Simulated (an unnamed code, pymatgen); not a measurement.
# Indexing a powder pattern

Radiation: neutrons of λ = 2.0775 Å (absorption by B left out). One phase. It contains Ru, Mo, N and B.

The pattern is calculated, not measured: kinematic powder neutron diffraction, constant wavelength, bound coherent scattering lengths of natural elements, Lorentz factor 1/(sin² θ cos θ), nuclear scattering alone (pymatgen; no thermal factor). Listed are lines of intensity 1 or more between 10° and 120°, the first 20.

```
 2θ (°)     I
 33.876  16.8
 34.381   6.3
 42.021   4.6
 48.331   3.5
 54.727   6.3
 55.375  90.1
 61.755  79.1
 66.248   3.3
 68.612  51.4
 79.049   3.4
 81.910  57.9
 82.886  35.5
 88.309   3.0
 92.479   2.1
 93.316   6.5
 95.271   9.3
100.479   4.0
102.044   1.5
103.447   4.3
107.279  35.0
```

Find the lattice, the cell and the symmetry.

A cell with orthorhombic axes accounts for every line: 1/d² = h²/a² + k²/b² + l²/c². Least squares over the listed lines gives 1/a² = 0.150257, 1/b² = 0.073601 and 1/c² = 0.005060 Å⁻².

| 2θ (°) | 1/d² obs | hkl | 1/d² calc |
| --- | --- | --- | --- |
| 33.876 | 0.07866 | 011 | 0.07866 |
| 34.381 | 0.08095 | 004 | 0.08095 |
| 42.021 | 0.11914 | 013 | 0.11914 |
| 48.331 | 0.15532 | 101 | 0.15532 |
| 54.727 | 0.19580 | 103 | 0.19579 |
| 55.375 | 0.20009 | 015 | 0.20009 |
| 61.755 | 0.24409 | 112 | 0.24410 |
| 66.248 | 0.27675 | 105 | 0.27675 |
| 68.612 | 0.29440 | 020 | 0.29440 |
| 79.049 | 0.37536 | 024 | 0.37536 |
| 81.910 | 0.39818 | 107 | 0.39818 |
| 82.886 | 0.40600 | 116 | 0.40600 |
| 88.309 | 0.44972 | 121 | 0.44972 |
| 92.479 | 0.48343 | 019 | 0.48343 |
| 93.316 | 0.49020 | 123 | 0.49020 |
| 95.271 | 0.50596 | 0 0 10 | 0.50596 |
| 100.479 | 0.54767 | 118 | 0.54767 |
| 102.044 | 0.56008 | 109 | 0.56009 |
| 103.447 | 0.57115 | 125 | 0.57115 |
| 107.279 | 0.60103 | 200 | 0.60103 |

Cell: a = 2.5798 Å, b = 3.6860 Å, c = 14.0586 Å; volume 133.7 Å³. The axes may be named in another order, which changes the symbols below.

All indices obey h+k+l=2n, so the lattice is body-centred (I). The space group sets no further condition on zones or rows. Absences alone leave I222, I2_12_12_1, I2mm, Im2m, Imm2 and Immm; intensities must choose among them. The listed lines don't settle it: they also obey conditions that the true group lacks (for one, hk0: k=2n), since the lines that break them are weak, overlapped or out of range. Groups such as I2mb, Im2a, Imma and Immb, each with conditions of its own, can't be excluded from this list.

The lines alone don't give the cell's content. In the model, 2 formula units of B2MoRu2N2 fill the cell, 9.5 Å³ a site, density 8.64 g/cm³.

The pattern was computed from this structure, B2MoRu2N2, Immm (no. 71):

```csv
site,atom,x,y,z
4i,Ru,0,0,0.8002
2b,Mo,1/2,0,0
4j,N,1/2,0,0.5893
4i,B,0,0,0.6452
```

A made-up structure: cell and coordinates come from a PBEsol relaxation of a made-up starting structure.

Measured cost of the runs behind these results (B2MoRu2N2), all on 4 threads of Arm Neoverse V1, shared host:

| program | run | level | atoms | k-mesh | cutoff | wall time |
| --- | --- | --- | --- | --- | --- | --- |
| pymatgen | neutron powder pattern | – | – | – | – | 1.3 s |
| unnamed code | cell relaxation | PBEsol | 7 | 12×12×12 | 420 eV | 2.2 min |

[Logs are printed without paths, hosts, clocks, repeated set-up lines and the standing remarks that a program may print on its own settings, such as how far it seeks lower states.]

[A formula made up here can match a known compound.]
